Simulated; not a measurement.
## 2H-TaSe2 hexagonal flake, bare edges (126 atoms): a short ab initio trajectory

Aim: follow 2H-TaSe2 hexagonal flake, bare edges (126 atoms) for a short time with forces from DFT, then look at structure and electrons in the last frame.

Program: an electronic-structure code. Level of theory: Kohn-Sham DFT, PBE, PAW (set soft_2, large core), plane waves. Results are calculated unless marked as measured.

## (1) The starting structure

The cell holds 126 atoms: 84 Se and 42 Ta. Cell: a = 31.783 Å, b = 30.580 Å, c = 13.340 Å, α = 90.0°, β = 90.0°, γ = 90.0°. It derives from TaSe2 (2H-TaSe2). 2H-TaSe2 (a = 3.43 Å), rectangular cell with x along the armchair direction; hexagon of inner radius 11 Å, 10 Å of vacuum; not relaxed, displaced by a Gaussian of 0.02 Å. Vacuum lies along a, b and c.

Limits known from the start: The main run has no spin polarisation, so any moments at edges, vacancies or dangling bonds can't form in it. No spin–orbit coupling is included, so levels derived from the heavy atoms are approximate.

## (2) Dynamics started at 300 K

A Nosé–Hoover thermostat steers the temperature while disturbing the dynamics little. The time step is 2.0 fs.

Input file input.yaml:

```yaml
crystal:
  lattice:
    - [31.78343, 0.0, 0.0]
    - [0.0, 30.58, 0.0]
    - [0.0, 0.0, 13.34]
  atoms:
    - { symbol: Se, position: [0.28128, 0.21997, 0.62425] }
    - { symbol: Se, position: [0.28092, 0.21941, 0.37535] }
    - { symbol: Ta, position: [0.25229, 0.27584, 0.4986] }
    - { symbol: Se, position: [0.28104, 0.33157, 0.62559] }
    - { symbol: Se, position: [0.28146, 0.33208, 0.37237] }
    - { symbol: Ta, position: [0.15765, 0.44427, 0.49912] }
    - { symbol: Se, position: [0.18811, 0.38818, 0.62611] }
    - { symbol: Se, position: [0.18806, 0.38717, 0.37714] }
    - { symbol: Ta, position: [0.25027, 0.38741, 0.49986] }
    - { symbol: Se, position: [0.28197, 0.4445, 0.6229] }
    - { symbol: Se, position: [0.28094, 0.44479, 0.37484] }
    - { symbol: Ta, position: [0.15732, 0.55634, 0.4994] }
    - { symbol: Se, position: [0.18871, 0.49905, 0.62607] }
    - { symbol: Se, position: [0.18893, 0.49971, 0.37512] }
    - { symbol: Ta, position: [0.25047, 0.49965, 0.49884] }
    - { symbol: Se, position: [0.28177, 0.5551, 0.62478] }
    - { symbol: Se, position: [0.28206, 0.55553, 0.37621] }
    - { symbol: Se, position: [0.18875, 0.6121, 0.62386] }
    - { symbol: Se, position: [0.18791, 0.61196, 0.37663] }
    - { symbol: Ta, position: [0.25116, 0.61221, 0.50113] }
    - { symbol: Se, position: [0.28193, 0.66899, 0.62438] }
    - { symbol: Se, position: [0.2819, 0.66785, 0.37624] }
    - { symbol: Ta, position: [0.2497, 0.72444, 0.50099] }
    - { symbol: Se, position: [0.282, 0.78131, 0.62297] }
    - { symbol: Se, position: [0.28126, 0.78092, 0.37519] }
    - { symbol: Ta, position: [0.34458, 0.21937, 0.50045] }
    - { symbol: Se, position: [0.37602, 0.16332, 0.62501] }
    - { symbol: Se, position: [0.37718, 0.1644, 0.37371] }
    - { symbol: Ta, position: [0.43761, 0.16326, 0.50121] }
    - { symbol: Se, position: [0.47011, 0.2194, 0.62529] }
    - { symbol: Se, position: [0.46864, 0.21913, 0.37423] }
    - { symbol: Ta, position: [0.34596, 0.33308, 0.49871] }
    [... 88 atom lines left out ...]
    - { symbol: Se, position: [0.74817, 0.61176, 0.62302] }
    - { symbol: Se, position: [0.74887, 0.61316, 0.37785] }
    - { symbol: Ta, position: [0.81114, 0.61053, 0.4983] }
    - { symbol: Ta, position: [0.71856, 0.77981, 0.49969] }
    - { symbol: Se, position: [0.74956, 0.72408, 0.62206] }
    - { symbol: Se, position: [0.74826, 0.72396, 0.37295] }
kpoints:
  mp_grid: { grid: [1, 1, 1] }
hamiltonian:
  xc: pbe
  pseudopotentials: { kind: paw, core: large }
scf:
  occupations: { method: gaussian, width: 0.025 }
output:
  forces: true
md:
  timestep: 2.0
  n_steps: 104
  ensemble: nvt_nose_hoover
  temperature: 300
  initial_velocities: maxwell_boltzmann
  seed: 6710
```

Launch:

```bash
$ dft run input.yaml --threads 32 --pin off --max-ram 143360MiB --backend cuda --events-out ev --progress --plain --runs-dir out
```

Numbers of over 12 decimals in the logs are rounded to 6 here.

Log:

```text
Warning: md: disabling space-group detection — thermal motion breaks the input geometry's symmetry, so no spatial operation reduces the k-mesh or symmetrises the density; time reversal is kept, so that k and −k are solved as one point where they differ and the mesh holds both, and exact exchange and, on two spinor components, a DFT+U term hold to it where the run has them: [...]
Engine: dft, aarch64-unknown-linux-gnu
Pseudopotentials: kind: paw
Pseudopotential: Se, paw, valence charge 6, recommended cutoff 420 eV (normal), Se.paw#standard-large-core
Pseudopotential: Ta, paw, valence charge 13, recommended cutoff 420 eV (normal), Ta.paw
[... 5 lines on functional and potentials left out ...]
device memory: the entry about to start is reckoned to put 22.1 GiB on a device that reports 182.5 GiB free
GPU FFT provider: cuFFT
GPU libraries: cuBLAS 13.8.1, cuFFT 12.4.0, cuSOLVER 12.3.2
GPU matrix products: emulated (plane waves: as basis.precision tells), large ones in fixed point in workspaces of 1.00 GiB
Crystal: 126 atoms, lattice volume = 12965.643 Å³
Basis set: ecut = 420 eV, 253473 PW (Γ), exchange–correlation on 432×432×180 points (8 copies of the dense FFT grid, shifted against one another)
Bands: 651, of which v1, the nominal top of the filled ones, is band 525 counted from 1 (524 counted from 0)
Symmetry: 1 space group operations
k-points: 1
[... 5 lines on functional and potentials left out ...]
Initial density: superposition of atomic densities (neutral atoms: chi_scale 0, normalization atom)
Initial wavefunctions: pseudopotential atomic-orbital guess
GPU buffer pool allocated for 4199040 grid points (all kernels)
GPU transforms: local potential and band sums: pruned to the plane-wave sphere, on 216×216×90
Functional: x = pbe(κ = 0.804, μ = 0.219515), c = pbe(β = 0.066725)
SCF iter   1: F=—  HF=-633821.592450 eV  |F-HF|=—  |Δ(HF+E_count)|=         —  Δρ=2.21e-2  dr2=2.43e2  ethr=3.10e-3  ⟨swp⟩=8.0  Hψ=3325  notcnv=0  defer=14
preconditioner: auto → LDOS  [insulator: Δε(μ)=0.027 eV  Ē_g=7.716 eV  σ=0.025 eV  W_gap=0.54  n_scr=1272 (ndim 8)  ℏωp=8.7 eV  f_vac=0.704  D(μ)=101.88/eV (n_scr^D=378)  ε∞_Penn≈2.3  β→1.0]
SCF iter   2: F=—  HF=-633854.053162 eV  |F-HF|=—  |Δ(HF+E_count)|=    3.25e1  Δρ=3.96e-2  dr2=1.38e3  ethr=3.10e-3  ⟨swp⟩=5.0  Hψ=1800  notcnv=0  defer=90  recentre
SCF iter   3: F=—  HF=-633794.585137 eV  |F-HF|=—  |Δ(HF+E_count)|=    5.95e1  Δρ=1.27e-2  dr2=1.08e2  ethr=3.10e-3  ⟨swp⟩=5.0  Hψ=1542  notcnv=0  defer=107
SCF iter   4: F=—  HF=-633784.416100 eV  |F-HF|=—  |Δ(HF+E_count)|=    1.02e1  Δρ=4.12e-3  dr2=1.54e1  ethr=3.10e-3  ⟨swp⟩=3.0  Hψ=878  notcnv=0  defer=114
SCF iter   5: F=—  HF=-633783.673574 eV  |F-HF|=—  |Δ(HF+E_count)|=   7.43e-1  Δρ=2.66e-3  dr2=3.34e0  ethr=1.47e-3  ⟨swp⟩=3.0  Hψ=776  notcnv=0  defer=114
SCF iter   6: F=—  HF=-633783.612521 eV  |F-HF|=—  |Δ(HF+E_count)|=   6.11e-2  Δρ=2.16e-3  dr2=3.58e0  ethr=3.19e-4  ⟨swp⟩=5.0  Hψ=850  notcnv=0  defer=114
SCF iter   7: F=—  HF=-633783.576136 eV  |F-HF|=—  |Δ(HF+E_count)|=   3.64e-2  Δρ=1.13e-3  dr2=1.11e0  ethr=3.19e-4  ⟨swp⟩=7.0  Hψ=779  notcnv=0  defer=107
SCF iter   8: F=—  HF=-633783.548939 eV  |F-HF|=—  |Δ(HF+E_count)|=   2.72e-2  Δρ=5.75e-4  dr2=1.63e-1  ethr=1.06e-4  ⟨swp⟩=3.0  Hψ=683  notcnv=0  defer=107
SCF iter   9: F=—  HF=-633783.548346 eV  |F-HF|=—  |Δ(HF+E_count)|=   5.93e-4  Δρ=3.72e-4  dr2=8.16e-2  ethr=1.55e-5  ⟨swp⟩=3.0  Hψ=754  notcnv=0  defer=107
SCF iter  10: F=—  HF=-633783.547830 eV  |F-HF|=—  |Δ(HF+E_count)|=   5.15e-4  Δρ=2.24e-4  dr2=2.60e-2  ethr=7.78e-6  ⟨swp⟩=2.0  Hψ=781  notcnv=0  defer=107
SCF iter  11: F=—  HF=-633783.548528 eV  |F-HF|=—  |Δ(HF+E_count)|=   6.97e-4  Δρ=1.56e-4  dr2=1.31e-2  ethr=2.47e-6  ⟨swp⟩=3.0  Hψ=819  notcnv=0  defer=107
SCF iter  12: F=—  HF=-633783.549153 eV  |F-HF|=—  |Δ(HF+E_count)|=   6.25e-4  Δρ=8.98e-5  dr2=4.48e-3  ethr=1.25e-6  ⟨swp⟩=3.0  Hψ=749  notcnv=0  defer=107
SCF iter  13: F=—  HF=-633783.545977 eV  |F-HF|=—  |Δ(HF+E_count)|=   3.18e-3  Δρ=6.30e-5  dr2=1.87e-3  ethr=4.27e-7  ⟨swp⟩=3.0  Hψ=784  notcnv=0  defer=107
SCF iter  14: F=—  HF=-633783.551183 eV  |F-HF|=—  |Δ(HF+E_count)|=   5.21e-3  Δρ=4.08e-5  dr2=9.85e-4  ethr=1.78e-7  ⟨swp⟩=7.0  Hψ=1314  notcnv=0  defer=104
SCF iter  15: F=—  HF=-633783.547447 eV  |F-HF|=—  |Δ(HF+E_count)|=   3.74e-3  Δρ=2.53e-5  dr2=3.92e-4  ethr=9.38e-8  ⟨swp⟩=2.0  Hψ=725  notcnv=0  defer=104
SCF iter  16: F=—  HF=-633783.548289 eV  |F-HF|=—  |Δ(HF+E_count)|=   8.42e-4  Δρ=1.91e-5  dr2=2.09e-4  ethr=3.73e-8  ⟨swp⟩=2.0  Hψ=737  notcnv=0  defer=104
SCF iter  17: F=—  HF=-633783.545953 eV  |F-HF|=—  |Δ(HF+E_count)|=   2.34e-3  Δρ=1.25e-5  dr2=8.73e-5  ethr=1.99e-8  ⟨swp⟩=2.0  Hψ=809  notcnv=0  defer=104
SCF iter  18: F=—  HF=-633783.551408 eV  |F-HF|=—  |Δ(HF+E_count)|=   5.46e-3  Δρ=9.44e-6  dr2=4.63e-5  ethr=8.31e-9  ⟨swp⟩=2.0  Hψ=1000  notcnv=0  defer=104
SCF iter  19: F=—  HF=-633783.551408 eV  |F-HF|=—  |Δ(HF+E_count)|=   3.16e-7  Δρ=7.53e-6  dr2=2.96e-5  ethr=4.41e-9  ⟨swp⟩=2.0  Hψ=581  notcnv=0  defer=104
SCF iter  20: F=—  HF=-633783.551408 eV  |F-HF|=—  |Δ(HF+E_count)|=   4.60e-7  Δρ=4.88e-6  dr2=1.16e-5  ethr=2.82e-9  ⟨swp⟩=2.0  Hψ=581  notcnv=0  defer=104
[...]
[... from here on, the SCF cycles and remarks between the steps are left out ...]
md step     1: t =     2.00 fs  T =   303.5 K  F+E_penalty+E_count = -633783.60731837 eV  E_kin = 4.903102 eV  conserved = -633778.70421094 eV  (18 SCF iters)
md step     2: t =     4.00 fs  T =   308.6 K  F+E_penalty+E_count = -633783.68999795 eV  E_kin = 4.985671 eV  conserved = -633778.70426741 eV  (18 SCF iters)
md step     4: t =     8.00 fs  T =   323.5 K  F+E_penalty+E_count = -633783.93230091 eV  E_kin = 5.227280 eV  conserved = -633778.70439679 eV  (18 SCF iters)
md step     6: t =    12.00 fs  T =   344.3 K  F+E_penalty+E_count = -633784.27070875 eV  E_kin = 5.563527 eV  conserved = -633778.70456479 eV  (6 SCF iters)
md step     8: t =    16.00 fs  T =   370.3 K  F+E_penalty+E_count = -633784.69549592 eV  E_kin = 5.983176 eV  conserved = -633778.70478483 eV  (6 SCF iters)
md step    10: t =    20.00 fs  T =   400.5 K  F+E_penalty+E_count = -633785.19400685 eV  E_kin = 6.471344 eV  conserved = -633778.70506171 eV  (18 SCF iters)
md step    12: t =    24.00 fs  T =   433.8 K  F+E_penalty+E_count = -633785.75051898 eV  E_kin = 7.009253 eV  conserved = -633778.70539067 eV  (5 SCF iters)
md step    14: t =    28.00 fs  T =   468.8 K  F+E_penalty+E_count = -633786.34664943 eV  E_kin = 7.574598 eV  conserved = -633778.70574740 eV  (5 SCF iters)
md step    16: t =    32.00 fs  T =   504.0 K  F+E_penalty+E_count = -633786.96321287 eV  E_kin = 8.143533 eV  conserved = -633778.70606206 eV  (5 SCF iters)
md step    18: t =    36.00 fs  T =   538.1 K  F+E_penalty+E_count = -633787.58393057 eV  E_kin = 8.694638 eV  conserved = -633778.70625994 eV  (5 SCF iters)
md step    20: t =    40.00 fs  T =   570.2 K  F+E_penalty+E_count = -633788.19964936 eV  E_kin = 9.213614 eV  conserved = -633778.70629649 eV  (14 SCF iters)
md step    22: t =    44.00 fs  T =   600.1 K  F+E_penalty+E_count = -633788.81082698 eV  E_kin = 9.696489 eV  conserved = -633778.70617621 eV  (6 SCF iters)
md step    24: t =    48.00 fs  T =   628.2 K  F+E_penalty+E_count = -633789.42705945 eV  E_kin = 10.150039 eV  conserved = -633778.70596179 eV  (6 SCF iters)
md step    26: t =    52.00 fs  T =   655.4 K  F+E_penalty+E_count = -633790.06323386 eV  E_kin = 10.588904 eV  conserved = -633778.70576328 eV  (5 SCF iters)
md step    28: t =    56.00 fs  T =   682.6 K  F+E_penalty+E_count = -633790.73290257 eV  E_kin = 11.029693 eV  conserved = -633778.70571269 eV  (6 SCF iters)
md step    30: t =    60.00 fs  T =   710.7 K  F+E_penalty+E_count = -633791.44086561 eV  E_kin = 11.483533 eV  conserved = -633778.70591234 eV  (17 SCF iters)
md step    32: t =    64.00 fs  T =   739.5 K  F+E_penalty+E_count = -633792.17752656 eV  E_kin = 11.949118 eV  conserved = -633778.70640272 eV  (4 SCF iters)
md step    34: t =    68.00 fs  T =   768.0 K  F+E_penalty+E_count = -633792.91696194 eV  E_kin = 12.408313 eV  conserved = -633778.70715116 eV  (5 SCF iters)
md step    36: t =    72.00 fs  T =   793.8 K  F+E_penalty+E_count = -633793.61930143 eV  E_kin = 12.826080 eV  conserved = -633778.70805474 eV  (5 SCF iters)
md step    38: t =    76.00 fs  T =   814.2 K  F+E_penalty+E_count = -633794.23668153 eV  E_kin = 13.155460 eV  conserved = -633778.70898248 eV  (4 SCF iters)
md step    40: t =    80.00 fs  T =   826.0 K  F+E_penalty+E_count = -633794.72111403 eV  E_kin = 13.346567 eV  conserved = -633778.70980922 eV  (17 SCF iters)
md step    42: t =    84.00 fs  T =   826.7 K  F+E_penalty+E_count = -633795.03225300 eV  E_kin = 13.356782 eV  conserved = -633778.71043779 eV  (6 SCF iters)
md step    44: t =    88.00 fs  T =   814.4 K  F+E_penalty+E_count = -633795.14332230 eV  E_kin = 13.159037 eV  conserved = -633778.71080986 eV  (6 SCF iters)
[...]
md step    92: t =   184.00 fs  T =   490.4 K  F+E_penalty+E_count = -633793.49536595 eV  E_kin = 7.922989 eV  conserved = -633778.70954663 eV  (4 SCF iters)
md step    94: t =   188.00 fs  T =   510.0 K  F+E_penalty+E_count = -633793.96801358 eV  E_kin = 8.239651 eV  conserved = -633778.70981697 eV  (5 SCF iters)
md step    96: t =   192.00 fs  T =   528.0 K  F+E_penalty+E_count = -633794.43125335 eV  E_kin = 8.530793 eV  conserved = -633778.71020433 eV  (4 SCF iters)
md step    98: t =   196.00 fs  T =   543.0 K  F+E_penalty+E_count = -633794.86268486 eV  E_kin = 8.774274 eV  conserved = -633778.71065017 eV  (5 SCF iters)
md step   100: t =   200.00 fs  T =   553.7 K  F+E_penalty+E_count = -633795.23690608 eV  E_kin = 8.946147 eV  conserved = -633778.71108616 eV  (16 SCF iters)
md step   102: t =   204.00 fs  T =   558.6 K  F+E_penalty+E_count = -633795.52992178 eV  E_kin = 9.025202 eV  conserved = -633778.71144771 eV  (5 SCF iters)
md step   103: t =   206.00 fs  T =   558.6 K  F+E_penalty+E_count = -633795.63984290 eV  E_kin = 9.025002 eV  conserved = -633778.71158548 eV  (5 SCF iters)
md step   104: t =   208.00 fs  T =   556.8 K  F+E_penalty+E_count = -633795.72303289 eV  E_kin = 8.996752 eV  conserved = -633778.71168988 eV  (15 SCF iters)
SCF converged after 15 iterations
Free energy (F): -633795.723033 eV
Harris-Foulkes:  -633795.723033 eV  (|F-HF|=3.21e-8)
Internal energy: -633795.692133 eV  (E = F + TS)
E sigma→0 (E₀):  -633795.707583 eV
Entropy (-TS):   -0.030900 eV (-0.245 meV/atom)
Fermi energy:    -2.099061 eV
--- Per-component energies (eV) ---
  E_band       = -20147.415561
  E_kinetic    = 23781.786858
  E_local      = -567439.747461  (includes V_loc(G=0)·N_el)
  E_nonlocal   = 5099.482217
  E_hartree    = 269628.394473
  E_xc         = -25139.778300
  E_vxc        = -15380.854790  (∫ρ·V_xc dr)
  E_paw        = -537834.887579  (= ΣΔE_a)
  E_vpaw       = -5464.891671  (= ΣTr[D̂ρ^β])
  E_aug_tail   = 0.006449  (compensation charges beyond the density's cutoff)
  E_ewald      = 198109.051211
  E_smearing   = -0.030900  (= −TS)
  E_closure    = 0.000000  (closes the sum)
  Σ components = -633795.723033   (vs F -633795.723033, Δ=0.00e0)
--- Forces (eV/Å), atoms counted from 1 ---
[... 126 lines of forces left out ...]
  max |Σ_I F_I| component: 4.47e-5 eV/Å
--- MD trajectory: 104 steps, t = 0.0 → 208.0 fs ---
  final state: T = 556.8 K   F+E_penalty+E_count = -633795.72303289 eV   E_kin = 8.996752 eV
  conserved energy: peak-to-peak 7.532e-3 eV (5.978e-5 eV/atom) over 208.0 fs
```

It took 3 min on 1 × NVIDIA GB200 with 32 threads of Arm Neoverse V2, shared host; peak memory 3.4 GiB; 12 min of CPU time.

That memory is the host's; the program planned up to 22.1 GiB on the GPU. Forces of this run were stored rounded, and per-atom blocks of the log weren't kept.

The program notes that potentials were chosen by core size and it switched symmetry off. Further notices: open shared shell at semilocal close.

The trajectory, sampled:

```csv
time (fs),T (K),potential (meV/atom),conserved (meV/atom)
0.0,300,0.0,0.00
16.0,370,-9.1,0.00
28.0,469,-22.2,-0.01
40.0,570,-36.9,-0.02
52.0,655,-51.7,-0.01
68.0,768,-74.3,-0.02
84.0,827,-91.1,-0.05
96.0,751,-88.8,-0.05
112.0,524,-68.2,-0.04
124.0,364,-51.6,-0.02
138.0,282,-43.8,-0.02
152.0,318,-50.4,-0.03
164.0,386,-61.0,-0.04
180.0,470,-75.2,-0.04
192.0,528,-86.3,-0.05
208.0,557,-96.6,-0.06
```

Mean square displacement from the first frame to the last: Se 0.062 Å², Ta 0.12 Å².

Mean square displacement against time lag:

```csv
time lag (fs),Se (Å²),Ta (Å²)
2.0,4.5e-5,4.6e-5
6.0,4.1e-4,4.1e-4
10.0,0.00113,0.00114
14.0,0.00219,0.00224
22.0,0.00530,0.00552
26.0,0.00729,0.00768
30.0,0.00954,0.0102
36.0,0.0133,0.0145
40.0,0.0161,0.0177
44.0,0.0189,0.0213
48.0,0.0219,0.0250
56.0,0.0280,0.0332
60.0,0.0310,0.0375
64.0,0.0340,0.0421
70.0,0.0384,0.0491
74.0,0.0413,0.0539
78.0,0.0440,0.0587
82.0,0.0465,0.0636
90.0,0.0512,0.0735
94.0,0.0533,0.0784
98.0,0.0552,0.0833
104.0,0.0578,0.0904
```

Over the second half of 208 fs the temperature averages 429 K with swings of 104 K r.m.s. The conserved energy stays within 0.060 meV/atom, peak to peak. From first frame to last Ta has the largest mean square displacement, 0.12 Å² at the end; the farthest move is 0.79 Å. The mean temperature of 429 K lies well off the 300 K of the input, so the thermostat hasn't yet brought the run to equilibrium. The run spans 0.21 ps, too short for its means to be equilibrium values.

## (3) Distances and neighbours late in the run

The g(r) is a mean over the second half; what follows it is taken at the last frame.

Mean of 15 frames; normalised to the volume that the atoms fill. Pair distribution functions g(r), in bins of 0.2 Å:

```csv
r (Å),total,Se-Se,Se-Ta,Ta-Ta
2.20,0.02,0.00,0.03,0.00
2.40,0.65,0.00,1.46,0.02
2.60,4.12,0.00,8.91,1.46
2.80,1.06,0.00,1.91,1.95
3.00,0.26,0.00,0.31,1.13
3.20,0.52,0.71,0.04,1.65
3.40,2.04,3.65,0.05,3.59
3.60,1.62,2.48,0.23,3.71
3.80,0.53,0.75,0.29,0.54
4.00,0.12,0.11,0.08,0.35
4.20,0.41,0.00,0.92,0.02
4.40,0.89,0.03,1.98,0.00
4.60,0.27,0.17,0.43,0.00
4.80,0.81,1.61,0.21,0.00
5.00,0.61,1.04,0.30,0.15
5.20,0.35,0.33,0.38,0.31
5.40,0.51,0.04,1.02,0.33
5.60,0.84,0.02,1.80,0.23
5.80,0.56,0.32,0.77,0.63
6.00,0.66,0.93,0.13,1.66
6.20,0.29,0.45,0.01,0.80
6.40,0.09,0.10,0.00,0.41
6.60,0.13,0.10,0.12,0.26
6.80,0.56,0.90,0.22,0.56
7.00,0.61,1.09,0.06,0.89
7.20,0.32,0.40,0.26,0.24
7.40,0.51,0.14,1.00,0.02
7.60,0.34,0.30,0.45,0.00
```

Bonds by pair of elements; cutoffs follow the first minimum of g(r), held within bounds set by covalent radii, and pairs that aren't listed don't count as bonded:

```csv
pair A-B,cutoff (Å),bonds,mean length (Å),spread (Å),shortest (Å),B about A,A about B
Se-Ta,3.27,228,2.62,0.108,2.31,2.71,5.43
```

How many atoms have how many bonded neighbours:

```csv
element,mean,2,3,4,6
Se,2.71,24,60,0,0
Ta,5.43,0,0,12,30
```

Bond angles, per cent of each kind in bins of 5°:

```csv
angle (°),Se-Ta-Se,Ta-Se-Ta
60–65,0.0,4.4
65–70,0.0,11.8
70–75,2.1,6.4
75–80,14.9,17.6
80–85,28.9,38.2
85–90,10.0,13.7
90–95,2.3,3.9
95–100,1.7,3.4
100–105,1.0,0.5
105–110,0.0,0.0
110–115,0.0,0.0
115–120,0.2,0.0
120–125,0.8,0.0
125–130,2.7,0.0
130–135,11.5,0.0
135–140,15.5,0.0
140–145,3.6,0.0
145–150,0.2,0.0
150–155,0.4,0.0
155–160,1.0,0.0
160–165,2.9,0.0
165–170,0.4,0.0
```

Bond angles (no mean is given where the spread exceeds 20°):

```csv
angle,count,mean (°),spread (°)
Se-Ta-Se,522,-,-
Ta-Se-Ta,204,80.1,7.9
```

Bond length by coordination (bonds to H left out):

```csv
element,coordination,atoms,mean bond length (Å)
Se,2,24,2.56
Se,3,60,2.63
Ta,4,12,2.50
Ta,6,30,2.65
```

For some of the pairs, g(r) has its first main peak near 3.47 Å (Se-Se) and 2.61 Å (Se-Ta). By these cutoffs 71 % of Se atoms have 3 and 71 % of Ta atoms have 6 bonded neighbours. Bonds at Se atoms with 2 neighbours average 2.56 Å, against 2.63 Å at those with 3.

(Part 1 of 2 ends here.)

[Logs are printed without paths, hosts, clocks, repeated set-up lines and the standing remarks that a program may print on its own settings, such as how far it seeks lower states.]

[Hosts, paths, dates, database ids (printed as entryN), source tags and the programs' standing remarks are cut or masked in the printed files.]
